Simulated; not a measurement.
## Surface bands of V(100), 13 layers

Wanted: the surface levels of V(100), 13 layers, and its levels against the vacuum.

Main program and level: unnamed code; plane-wave DFT, PBEsol, built-in PAW.

### Step 1. The starting structure

The cell holds 13 atoms: 13 V. Its edges and angles: a = 3.020 Å, b = 3.020 Å, c = 36.120 Å, α = 90.0°, β = 90.0°, γ = 90.0°. Vacuum lies along c.

### Step 2. Relaxing the slab

The structure is relaxed first, because levels and dipoles at a surface follow the positions of the outer atoms.

input.yaml

```yaml
crystal:
  lattice:
    - [3.02, 0.0, 0.0]
    - [0.0, 3.02, 0.0]
    - [0.0, 0.0, 36.12]
  atoms:
    - { symbol: V, position: [0.0, 0.0, 0.2491694352] }
    - { symbol: V, position: [0.5, 0.5, 0.2909745293] }
    - { symbol: V, position: [0.0, 0.0, 0.3327796235] }
    - { symbol: V, position: [0.5, 0.5, 0.3745847176] }
    - { symbol: V, position: [0.0, 0.0, 0.4163898117] }
    - { symbol: V, position: [0.5, 0.5, 0.4581949059] }
    - { symbol: V, position: [0.0, 0.0, 0.5] }
    - { symbol: V, position: [0.5, 0.5, 0.5418050941] }
    - { symbol: V, position: [0.0, 0.0, 0.5836101883] }
    - { symbol: V, position: [0.5, 0.5, 0.6254152824] }
    - { symbol: V, position: [0.0, 0.0, 0.6672203765] }
    - { symbol: V, position: [0.5, 0.5, 0.7090254707] }
    - { symbol: V, position: [0.0, 0.0, 0.7508305648] }
kpoints:
  mp_grid: { grid: [14, 14, 1] }
hamiltonian:
  xc: pbesol
scf:
  occupations: { method: fermi_dirac, width: 0.1 }
  convergence: { dr2_threshold: 1.0e-08 }
efield:
  axis: 3
  dipole_correction: true
  ramp_position: 0.97
  ramp_width: 0.06
relax:
  f_tol: 0.01
  max_steps: 60
  constraints: [{ sites: [3, 4, 5, 6, 7, 8, 9] }]
output:
  write_potential: true
  write_density: true
  volumetric_format: npy
```

Command:

```console
$ dft run input.yaml --threads 4 --pin off --max-ram 6144MiB --backend cpu --events-out ev --progress --plain --runs-dir out
```

Numbers of over 12 decimals in the logs are rounded to 6 here.

Log:

```text
Engine: dft, x86_64-unknown-linux-gnu
Pseudopotentials: kind: paw
Pseudopotential: V, paw, valence charge 13, recommended cutoff 420 eV (normal), V.paw
Functional definition: PBEsol
  exchange = pbesol_x
  correlation = pbesol_c
Crystal: 13 atoms, lattice volume = 329.429 Å³
Basis set: ecut = 420 eV, 6345 PW (Γ), exchange–correlation on 48×48×486 points (8 copies of the dense FFT grid, shifted against one another)
Bands: 102, of which v1, the nominal top of the filled ones, is band 85 counted from 1 (84 counted from 0)
Symmetry: 8 space group operations
k-points: 36 of 196
Non-local potential: V, projectors of the file, l = 0: 3, l = 1: 2, l = 2: 3, l = 3: 1
PAW form: soft (Blöchl's): semilocal exchange-correlation on the pseudo side does not see the compensation charge
PAW frozen core: V, regenerated for the run's functional, and the local potential with it (the file was generated under x = pbe(κ = 0.804, μ = 0.219515), c = pbe(β = 0.066725))
PAW one-centre angular grid: V, 590 points (default); XC on 64 Gauss nodes
Initial density: superposition of atomic densities (neutral atoms: chi_scale 0, normalization atom), corrected by the library's trained network
Initial wavefunctions: pseudopotential atomic-orbital guess
Functional: x = pbesol(κ = 0.804, μ = 0.123457), c = pbesol(β = 0.046)
SCF iter   1: F=—  HF=-37505.982635 eV  |F-HF|=—  |Δ(HF+E_count)|=         —  Δρ=3.60e-2  dr2=1.19e2  ethr=1.77e-3  p=0.000 e·Å  D=6.49e-13 V/Å  ΔV_dip=-0.00 eV  dr2_dipole=4.86e-6  V_vac-E_F(+/−)=4.36/4.36 eV  ⟨swp⟩=8.1  Hψ=15239  notcnv=0
efield: sawtooth ramp at fractional position 0.9700 (set: `efield.ramp_position`, or a place that a band, a saddle search or an elastic batch's reference lends), width 0.0600; the density the first Hamiltonian is built on has a dipole p = 0.000 e·Å; the dipole correction subtracts the counter field D = 6.49e-13 V/Å, which shifts the + side's vacuum level by -0.00 eV against the − side's; the planar-averaged density in the ramp window peaks in size at 3.8e-5 e/Å³
preconditioner: auto → LDOS  [metal: Δε(μ)=0.005 eV  Ē_g=2.833 eV  σ=0.100 eV  W_gap=0.01  n_scr=88 (ndim 8)  ℏωp=16.5 eV  f_vac=0.414  D(μ)=18.74/eV (n_scr^D=212)  β→1.0]
SCF iter   2: F=—  HF=-37505.443941 eV  |F-HF|=—  |Δ(HF+E_count)|=   5.39e-1  Δρ=1.82e-2  dr2=9.30e0  ethr=1.77e-3  p=-0.000 e·Å  D=-2.74e-5 V/Å  ΔV_dip=0.00 eV  dr2_dipole=5.38e-6  V_vac-E_F(+/−)=3.68/3.68 eV  ⟨swp⟩=3.8  Hψ=6177  notcnv=0
SCF iter   3: F=—  HF=-37505.320268 eV  |F-HF|=—  |Δ(HF+E_count)|=   1.24e-1  Δρ=3.71e-3  dr2=1.27e-1  ethr=1.77e-3  p=-0.000 e·Å  D=-1.36e-5 V/Å  ΔV_dip=0.00 eV  dr2_dipole=9.90e-7  V_vac-E_F(+/−)=3.86/3.86 eV  ⟨swp⟩=2.6  Hψ=5132  notcnv=0
SCF iter   4: F=—  HF=-37505.310834 eV  |F-HF|=—  |Δ(HF+E_count)|=   9.43e-3  Δρ=8.07e-4  dr2=1.04e-2  ethr=7.54e-5  p=-0.000 e·Å  D=-1.10e-5 V/Å  ΔV_dip=0.00 eV  dr2_dipole=2.99e-7  V_vac-E_F(+/−)=3.88/3.88 eV  ⟨swp⟩=2.8  Hψ=5985  notcnv=0
SCF iter   5: F=—  HF=-37505.310921 eV  |F-HF|=—  |Δ(HF+E_count)|=   8.76e-5  Δρ=4.40e-4  dr2=3.78e-3  ethr=6.15e-6  p=-0.000 e·Å  D=-5.06e-6 V/Å  ΔV_dip=0.00 eV  dr2_dipole=3.24e-8  V_vac-E_F(+/−)=3.89/3.89 eV  ⟨swp⟩=1.9  Hψ=4529  notcnv=0
SCF iter   6: F=—  HF=-37505.310957 eV  |F-HF|=—  |Δ(HF+E_count)|=   3.52e-5  Δρ=1.31e-4  dr2=2.35e-4  ethr=2.24e-6  p=-0.000 e·Å  D=-1.76e-6 V/Å  ΔV_dip=0.00 eV  dr2_dipole=2.05e-10  V_vac-E_F(+/−)=3.90/3.90 eV  ⟨swp⟩=1.8  Hψ=4117  notcnv=0
SCF iter   7: F=—  HF=-37505.310923 eV  |F-HF|=—  |Δ(HF+E_count)|=   3.38e-5  Δρ=4.59e-5  dr2=3.86e-5  ethr=1.39e-7  p=-0.000 e·Å  D=-4.48e-7 V/Å  ΔV_dip=0.00 eV  dr2_dipole=1.42e-10  V_vac-E_F(+/−)=3.92/3.92 eV  ⟨swp⟩=2.2  Hψ=5909  notcnv=0
SCF iter   8: F=—  HF=-37505.310974 eV  |F-HF|=—  |Δ(HF+E_count)|=   5.14e-5  Δρ=2.48e-5  dr2=3.53e-6  ethr=2.28e-8  p=-0.000 e·Å  D=-1.67e-7 V/Å  ΔV_dip=0.00 eV  dr2_dipole=1.08e-10  V_vac-E_F(+/−)=3.93/3.93 eV  ⟨swp⟩=2.1  Hψ=4736  notcnv=0
SCF iter   9: F=—  HF=-37505.311354 eV  |F-HF|=—  |Δ(HF+E_count)|=   3.80e-4  Δρ=6.57e-6  dr2=3.86e-7  ethr=2.09e-9  p=-0.000 e·Å  D=-6.16e-8 V/Å  ΔV_dip=0.00 eV  dr2_dipole=7.66e-12  V_vac-E_F(+/−)=3.93/3.93 eV  ⟨swp⟩=2.3  Hψ=5009  notcnv=0
SCF iter  10: F=—  HF=-37505.311354 eV  |F-HF|=—  |Δ(HF+E_count)|=   2.19e-7  Δρ=3.55e-6  dr2=1.21e-7  ethr=2.28e-10  p=-0.000 e·Å  D=-1.63e-8 V/Å  ΔV_dip=0.00 eV  dr2_dipole=6.95e-13  V_vac-E_F(+/−)=3.93/3.93 eV  ⟨swp⟩=2.1  Hψ=5038  notcnv=0
SCF iter  11: F=—  HF=-37505.311354 eV  |F-HF|=—  |Δ(HF+E_count)|=   3.43e-8  Δρ=1.70e-6  dr2=1.79e-8  ethr=7.19e-11  p=-0.000 e·Å  D=-2.72e-9 V/Å  ΔV_dip=0.00 eV  dr2_dipole=1.53e-14  V_vac-E_F(+/−)=3.93/3.93 eV  ⟨swp⟩=1.9  Hψ=4268  notcnv=0
SCF iter  12: F=-37505.311354 eV  HF=-37505.311354 eV  |F-HF|=2.07e-9  |Δ(HF+E_count)|=   7.76e-9  Δρ=2.80e-7  dr2=6.69e-10  ethr=5.92e-12  p=0.000 e·Å  D=2.65e-9 V/Å  ΔV_dip=-0.00 eV  dr2_dipole=7.71e-14  V_vac-E_F(+/−)=3.93/3.93 eV  ⟨swp⟩=9.8  Hψ=23582  notcnv=0
SCF 1 converged in 12 iterations: F = -37505.311354 eV  dr2 = 6.69e-10
  greatest PAW one-centre occupation: 1.000 electrons in one spin orbital (limit 2), on the V atom at site 1 (counted from 0), in its partial waves of l = 0
relax step   1: F+E_penalty+E_count = -37505.31135405 eV  Δ(F+E_penalty+E_count) = +0.000e0 eV  max|allowed force component| = 1.484e0 eV/Å  Δτ_max = 0.0000 Å  (12 SCF iters, accepted)
Initial density: handed on by an earlier stage of this run
Initial wavefunctions: those handed on with the density
SCF iter   1: F=—  HF=-37506.109224 eV  |F-HF|=—  |Δ(HF+E_count)|=         —  Δρ=2.90e-2  dr2=9.17e0  ethr=3.10e-3  p=0.000 e·Å  D=2.65e-9 V/Å  ΔV_dip=-0.00 eV  dr2_dipole=3.67e-10  V_vac-E_F(+/−)=3.97/3.97 eV  ⟨swp⟩=4.3  Hψ=8589  notcnv=0
efield: sawtooth ramp at fractional position 0.9700 (set: `efield.ramp_position`, or a place that a band, a saddle search or an elastic batch's reference lends), width 0.0600; the density the first Hamiltonian is built on has a dipole p = 0.000 e·Å; the dipole correction subtracts the counter field D = 2.65e-9 V/Å, which shifts the + side's vacuum level by -0.00 eV against the − side's; the planar-averaged density in the ramp window peaks in size at 6.6e-6 e/Å³
preconditioner: auto → LDOS  [metal: Δε(μ)=0.001 eV  Ē_g=2.836 eV  σ=0.100 eV  W_gap=0.00  n_scr=88 (ndim 8)  ℏωp=16.5 eV  f_vac=0.424  D(μ)=19.79/eV (n_scr^D=220)  β→1.0]
SCF iter   2: F=—  HF=-37506.012208 eV  |F-HF|=—  |Δ(HF+E_count)|=   9.70e-2  Δρ=2.87e-2  dr2=8.30e0  ethr=3.10e-3  p=0.000 e·Å  D=5.72e-7 V/Å  ΔV_dip=-0.00 eV  dr2_dipole=1.07e-6  V_vac-E_F(+/−)=3.41/3.41 eV  ⟨swp⟩=3.3  Hψ=5869  notcnv=0
[...]
SCF iter  12: F=-37505.812919 eV  HF=-37505.812919 eV  |F-HF|=5.04e-9  |Δ(HF+E_count)|=   2.36e-8  Δρ=1.01e-6  dr2=8.83e-9  ethr=5.92e-12  p=0.000 e·Å  D=9.93e-10 V/Å  ΔV_dip=-0.00 eV  dr2_dipole=3.51e-15  V_vac-E_F(+/−)=3.80/3.80 eV  ⟨swp⟩=9.6  Hψ=23417  notcnv=0
SCF 3 converged in 12 iterations: F = -37505.812919 eV  dr2 = 8.83e-9
  greatest PAW one-centre occupation: 1.000 electrons in one spin orbital (limit 2), on the V atom at site 10 (counted from 0), in its partial waves of l = 0
relax step   3: F+E_penalty+E_count = -37505.81291884 eV  Δ(F+E_penalty+E_count) = -9.087e-2 eV  max|allowed force component| = 1.063e-1 eV/Å  Δτ_max = 0.1942 Å  (12 SCF iters, accepted)
[...]
relax step   4: F+E_penalty+E_count = -37505.81688447 eV  Δ(F+E_penalty+E_count) = -3.966e-3 eV  max|allowed force component| = 2.050e-2 eV/Å  Δτ_max = 0.0285 Å  (10 SCF iters, accepted)
SCF iter   1: F=—  HF=-37505.816570 eV  |F-HF|=—  |Δ(HF+E_count)|=         —  Δρ=5.26e-4  dr2=8.17e-3  ethr=3.52e-5  p=0.000 e·Å  D=3.94e-10 V/Å  ΔV_dip=-0.00 eV  dr2_dipole=4.49e-13  V_vac-E_F(+/−)=3.80/3.80 eV  ⟨swp⟩=1.3  Hψ=4571  notcnv=0
efield: sawtooth ramp at fractional position 0.9700 (set: `efield.ramp_position`, or a place that a band, a saddle search or an elastic batch's reference lends), width 0.0600; the density the first Hamiltonian is built on has a dipole p = 0.000 e·Å; the dipole correction subtracts the counter field D = 3.94e-10 V/Å, which shifts the + side's vacuum level by -0.00 eV against the − side's; the planar-averaged density in the ramp window peaks in size at 1.2e-5 e/Å³
preconditioner: auto → LDOS  [metal: Δε(μ)=0.007 eV  Ē_g=2.867 eV  σ=0.100 eV  W_gap=0.02  n_scr=88 (ndim 8)  ℏωp=16.5 eV  f_vac=0.432  D(μ)=19.58/eV (n_scr^D=220)  β→1.0]
SCF iter   2: F=—  HF=-37505.816436 eV  |F-HF|=—  |Δ(HF+E_count)|=   1.34e-4  Δρ=1.48e-4  dr2=1.22e-4  ethr=4.83e-6  p=-0.000 e·Å  D=-3.17e-8 V/Å  ΔV_dip=0.00 eV  dr2_dipole=9.08e-13  V_vac-E_F(+/−)=3.80/3.80 eV  ⟨swp⟩=1.3  Hψ=4275  notcnv=0
SCF iter   3: F=—  HF=-37505.816466 eV  |F-HF|=—  |Δ(HF+E_count)|=   3.03e-5  Δρ=1.11e-4  dr2=6.37e-5  ethr=7.20e-8  p=-0.000 e·Å  D=-8.61e-9 V/Å  ΔV_dip=0.00 eV  dr2_dipole=1.78e-13  V_vac-E_F(+/−)=3.80/3.80 eV  ⟨swp⟩=2.0  Hψ=4972  notcnv=0
SCF iter   4: F=—  HF=-37505.816544 eV  |F-HF|=—  |Δ(HF+E_count)|=   7.74e-5  Δρ=1.67e-5  dr2=2.92e-6  ethr=3.77e-8  p=-0.000 e·Å  D=-8.32e-9 V/Å  ΔV_dip=0.00 eV  dr2_dipole=1.26e-12  V_vac-E_F(+/−)=3.80/3.80 eV  ⟨swp⟩=2.0  Hψ=4725  notcnv=0
SCF iter   5: F=—  HF=-37505.816933 eV  |F-HF|=—  |Δ(HF+E_count)|=   3.89e-4  Δρ=8.63e-6  dr2=5.24e-7  ethr=1.73e-9  p=-0.000 e·Å  D=-7.73e-9 V/Å  ΔV_dip=0.00 eV  dr2_dipole=4.25e-12  V_vac-E_F(+/−)=3.80/3.80 eV  ⟨swp⟩=2.0  Hψ=5086  notcnv=0
SCF iter   6: F=—  HF=-37505.816933 eV  |F-HF|=—  |Δ(HF+E_count)|=   8.39e-8  Δρ=1.42e-6  dr2=1.50e-8  ethr=3.10e-10  p=-0.000 e·Å  D=-3.33e-9 V/Å  ΔV_dip=0.00 eV  dr2_dipole=8.64e-13  V_vac-E_F(+/−)=3.80/3.80 eV  ⟨swp⟩=2.0  Hψ=4550  notcnv=0
SCF iter   7: F=-37505.816933 eV  HF=-37505.816933 eV  |F-HF|=1.85e-9  |Δ(HF+E_count)|=   1.20e-8  Δρ=5.03e-7  dr2=2.23e-9  ethr=5.92e-12  p=-0.000 e·Å  D=-2.69e-9 V/Å  ΔV_dip=0.00 eV  dr2_dipole=5.42e-13  V_vac-E_F(+/−)=3.80/3.80 eV  ⟨swp⟩=9.7  Hψ=23457  notcnv=0
SCF 5 converged in 7 iterations: F = -37505.816933 eV  dr2 = 2.23e-9
relax step   5: F+E_penalty+E_count = -37505.81693301 eV  Δ(F+E_penalty+E_count) = -4.854e-5 eV  max|allowed force component| = 1.286e-3 eV/Å  Δτ_max = 0.0026 Å  (7 SCF iters, accepted)
NSCF: frozen V_eff on 36 k-points
the band table was solved once a step of the walk had ended and its energy, with any forces and stress, was formed, with the checks that follow a solve (16314 applications of the Hamiltonian). They found nothing against the state; the energy, forces and stress were not computed again (output.eigenvalues in the input reference)
WARN: The output density's exchange-correlation potential varies sharply where the density is thin. Do not read a vacuum level from v_tot or v_xc, or from such a field of the output density. On a cell that repeats whose density bears no net charge and no dipole along the vacuum's axis use v_es (v_loc + v_h of the components); under efield.dipole_correction with no amplitude use v_es + v_field, which holds any externa [...]
SCF converged after 7 iterations
Free energy (F): -37505.816933 eV
Harris-Foulkes:  -37505.816933 eV  (|F-HF|=1.85e-9)
Internal energy: -37505.169432 eV  (E = F + TS)
E sigma→0 (E₀):  -37505.493182 eV
Entropy (-TS):   -0.647501 eV (-49.808 meV/atom)
Fermi energy:    7.059386 eV
Dipole field:    D = -0.000001 V/Å  (p = -0.000001 e·Å, saw-weighted, corrected)
Work function:   Φ+ = 3.7974 eV   Φ− = 3.7972 eV
Levels:          The Fermi level and band energies are counted from a zero that moves with the ramp; work functions are not
--- Per-component energies (eV) ---
  E_band       = -3475.801388
  E_kinetic    = 4365.698911
  E_local      = -386100.413571  (includes V_loc(G=0)·N_el)
  E_nonlocal   = -567.583480
  E_hartree    = 191765.194441
  E_xc         = -1678.731841
  E_vxc        = -2137.185706  (∫ρ·V_xc dr)
  E_paw        = -14123.944026  (= ΣΔE_a)
  E_vpaw       = -2566.733968  (= ΣTr[D̂ρ^β])
  E_aug_tail   = 0.003379  (compensation charges beyond the density's cutoff)
  E_efield     = 0.000000  (sawtooth field / dipole correction)
  E_vefield    = 0.000000  (∫n·V_field dr)
  E_ewald      = 168832.660927
  E_core_change = 1.945828  (= ΣΔE_core)
  E_smearing   = -0.647501  (= −TS)
  E_closure    = 0.000000  (closes the sum)
  Σ components = -37505.816933   (vs F -37505.816933, Δ=0.00e0)
--- Forces (eV/Å), atoms counted from 1 ---
  atom   1  V     -0.00000000     0.00000000     0.00128565
  atom   2  V      0.00000000     0.00000000    -0.00094562
  atom   3  V     -0.00000000     0.00000000    -0.00087069
  atom   4  V      0.00000000     0.00000000     0.59510710
  atom   5  V      0.00000000     0.00000000    -0.04102466
  atom   6  V     -0.00000000     0.00000000     0.02001684
  atom   7  V      0.00000000     0.00000000    -0.00000009
  atom   8  V      0.00000000     0.00000000    -0.02001655
  atom   9  V     -0.00000000     0.00000000     0.04102512
  atom  10  V      0.00000000     0.00000000    -0.59510697
  atom  11  V      0.00000000     0.00000000     0.00086975
  atom  12  V     -0.00000000     0.00000000     0.00094495
  atom  13  V      0.00000000     0.00000000    -0.00128538
  max |Σ_I F_I| component: 5.60e-7 eV/Å
--- Band table (eV; the first three rows and the last of 36) ---
  k-point 0: bands = [... 81 lower, 7.4422, 7.4422, 7.4703, 7.4703, 7.5313, 7.5313, 7.5499, 7.5793, ... 13 higher]
  k-point 1: bands = [... 81 lower, 7.3540, 7.3828, 7.4276, 7.4489, 7.4869, 7.5396, 7.6193, 7.6552, ... 13 higher]
  k-point 2: bands = [... 81 lower, 7.1677, 7.2854, 7.3143, 7.4016, 7.4424, 7.4698, 7.6250, 7.6900, ... 13 higher]
  k-point 35: bands = [... 81 lower, 6.4686, 6.4686, 6.9300, 6.9300, 7.5148, 7.5148, 8.1642, 8.1642, ... 13 higher]
--- Relaxed structure (5 steps of the walk, 5 accepted, 0 SCFs on fresh bases) ---
  F+E_penalty+E_count = -37505.81693301 eV   max|allowed force component| = 1.286e-3 eV/Å
  atoms:
    - { symbol: V, position: [0, 0.0, 0.259156] }
    - { symbol: V, position: [0.5, 0.5, 0.293576] }
    - { symbol: V, position: [0, 0.0, 0.334422] }
    - { symbol: V, position: [0.5, 0.5, 0.3745847176] }
    - { symbol: V, position: [0.0, 0.0, 0.4163898117] }
    - { symbol: V, position: [0.5, 0.5, 0.4581949059] }
    - { symbol: V, position: [0.0, 0.0, 0.5] }
    - { symbol: V, position: [0.5, 0.5, 0.5418050941] }
    - { symbol: V, position: [0.0, 0.0, 0.5836101883] }
    - { symbol: V, position: [0.5, 0.5, 0.6254152824] }
    - { symbol: V, position: [0, 0.0, 0.665578] }
    - { symbol: V, position: [0.5, 0.5, 0.706424] }
    - { symbol: V, position: [0, 0.0, 0.740844] }
```

The job ended after 4.2 min (4 threads of Intel Xeon Platinum 8259CL at 2.50GHz (Skylake/Cascade Lake), shared host; peak memory 1.8 GiB; 16 min of CPU time).

This run has no spin polarisation, although V can carry a moment.

Relaxation path:

```csv
step,energy less that of the first step (eV),largest force component (eV/Å)
1,0.0000,1.4840
2,-0.4107,0.6531
3,-0.5016,0.1063
4,-0.5055,0.0205
5,-0.5056,0.0013
```

Forces are held to the 8 operations that the run works with; a distortion that breaks them can't arise in this run.

The atoms that moved most (Å):

```csv
atom,dx,dy,dz,length
V13,0.000,0.000,-0.361,0.361
V1,0.000,0.000,0.361,0.361
V12,0.000,0.000,-0.094,0.094
V2,0.000,0.000,0.094,0.094
V3,0.000,0.000,0.059,0.059
V11,0.000,0.000,-0.059,0.059
```

Numbers from this step:

```yaml
energy_at_zero_smearing: -37505.4932 eV
work_function_upper_face: 3.797 eV
```

The relaxation took 5 steps and lowered the energy by 0.51 eV; the largest force on the free atoms ends at 0.0013 eV/Å.

The work function of the upper face is 3.80 eV.

[end of part 1 of 2]

[Logs are printed without paths, hosts, clocks, repeated set-up lines and the standing remarks that a program may print on its own settings, such as how far it seeks lower states.]

[Hosts, paths, dates, database ids (printed as entryN), source tags and the programs' standing remarks are cut or masked in the printed files.]

[Maps of the electrostatic potential energy from the program leave out the sawtooth potential of an applied field or a dipole correction, so their vacuum need not be flat; planar profiles and work functions include it.]
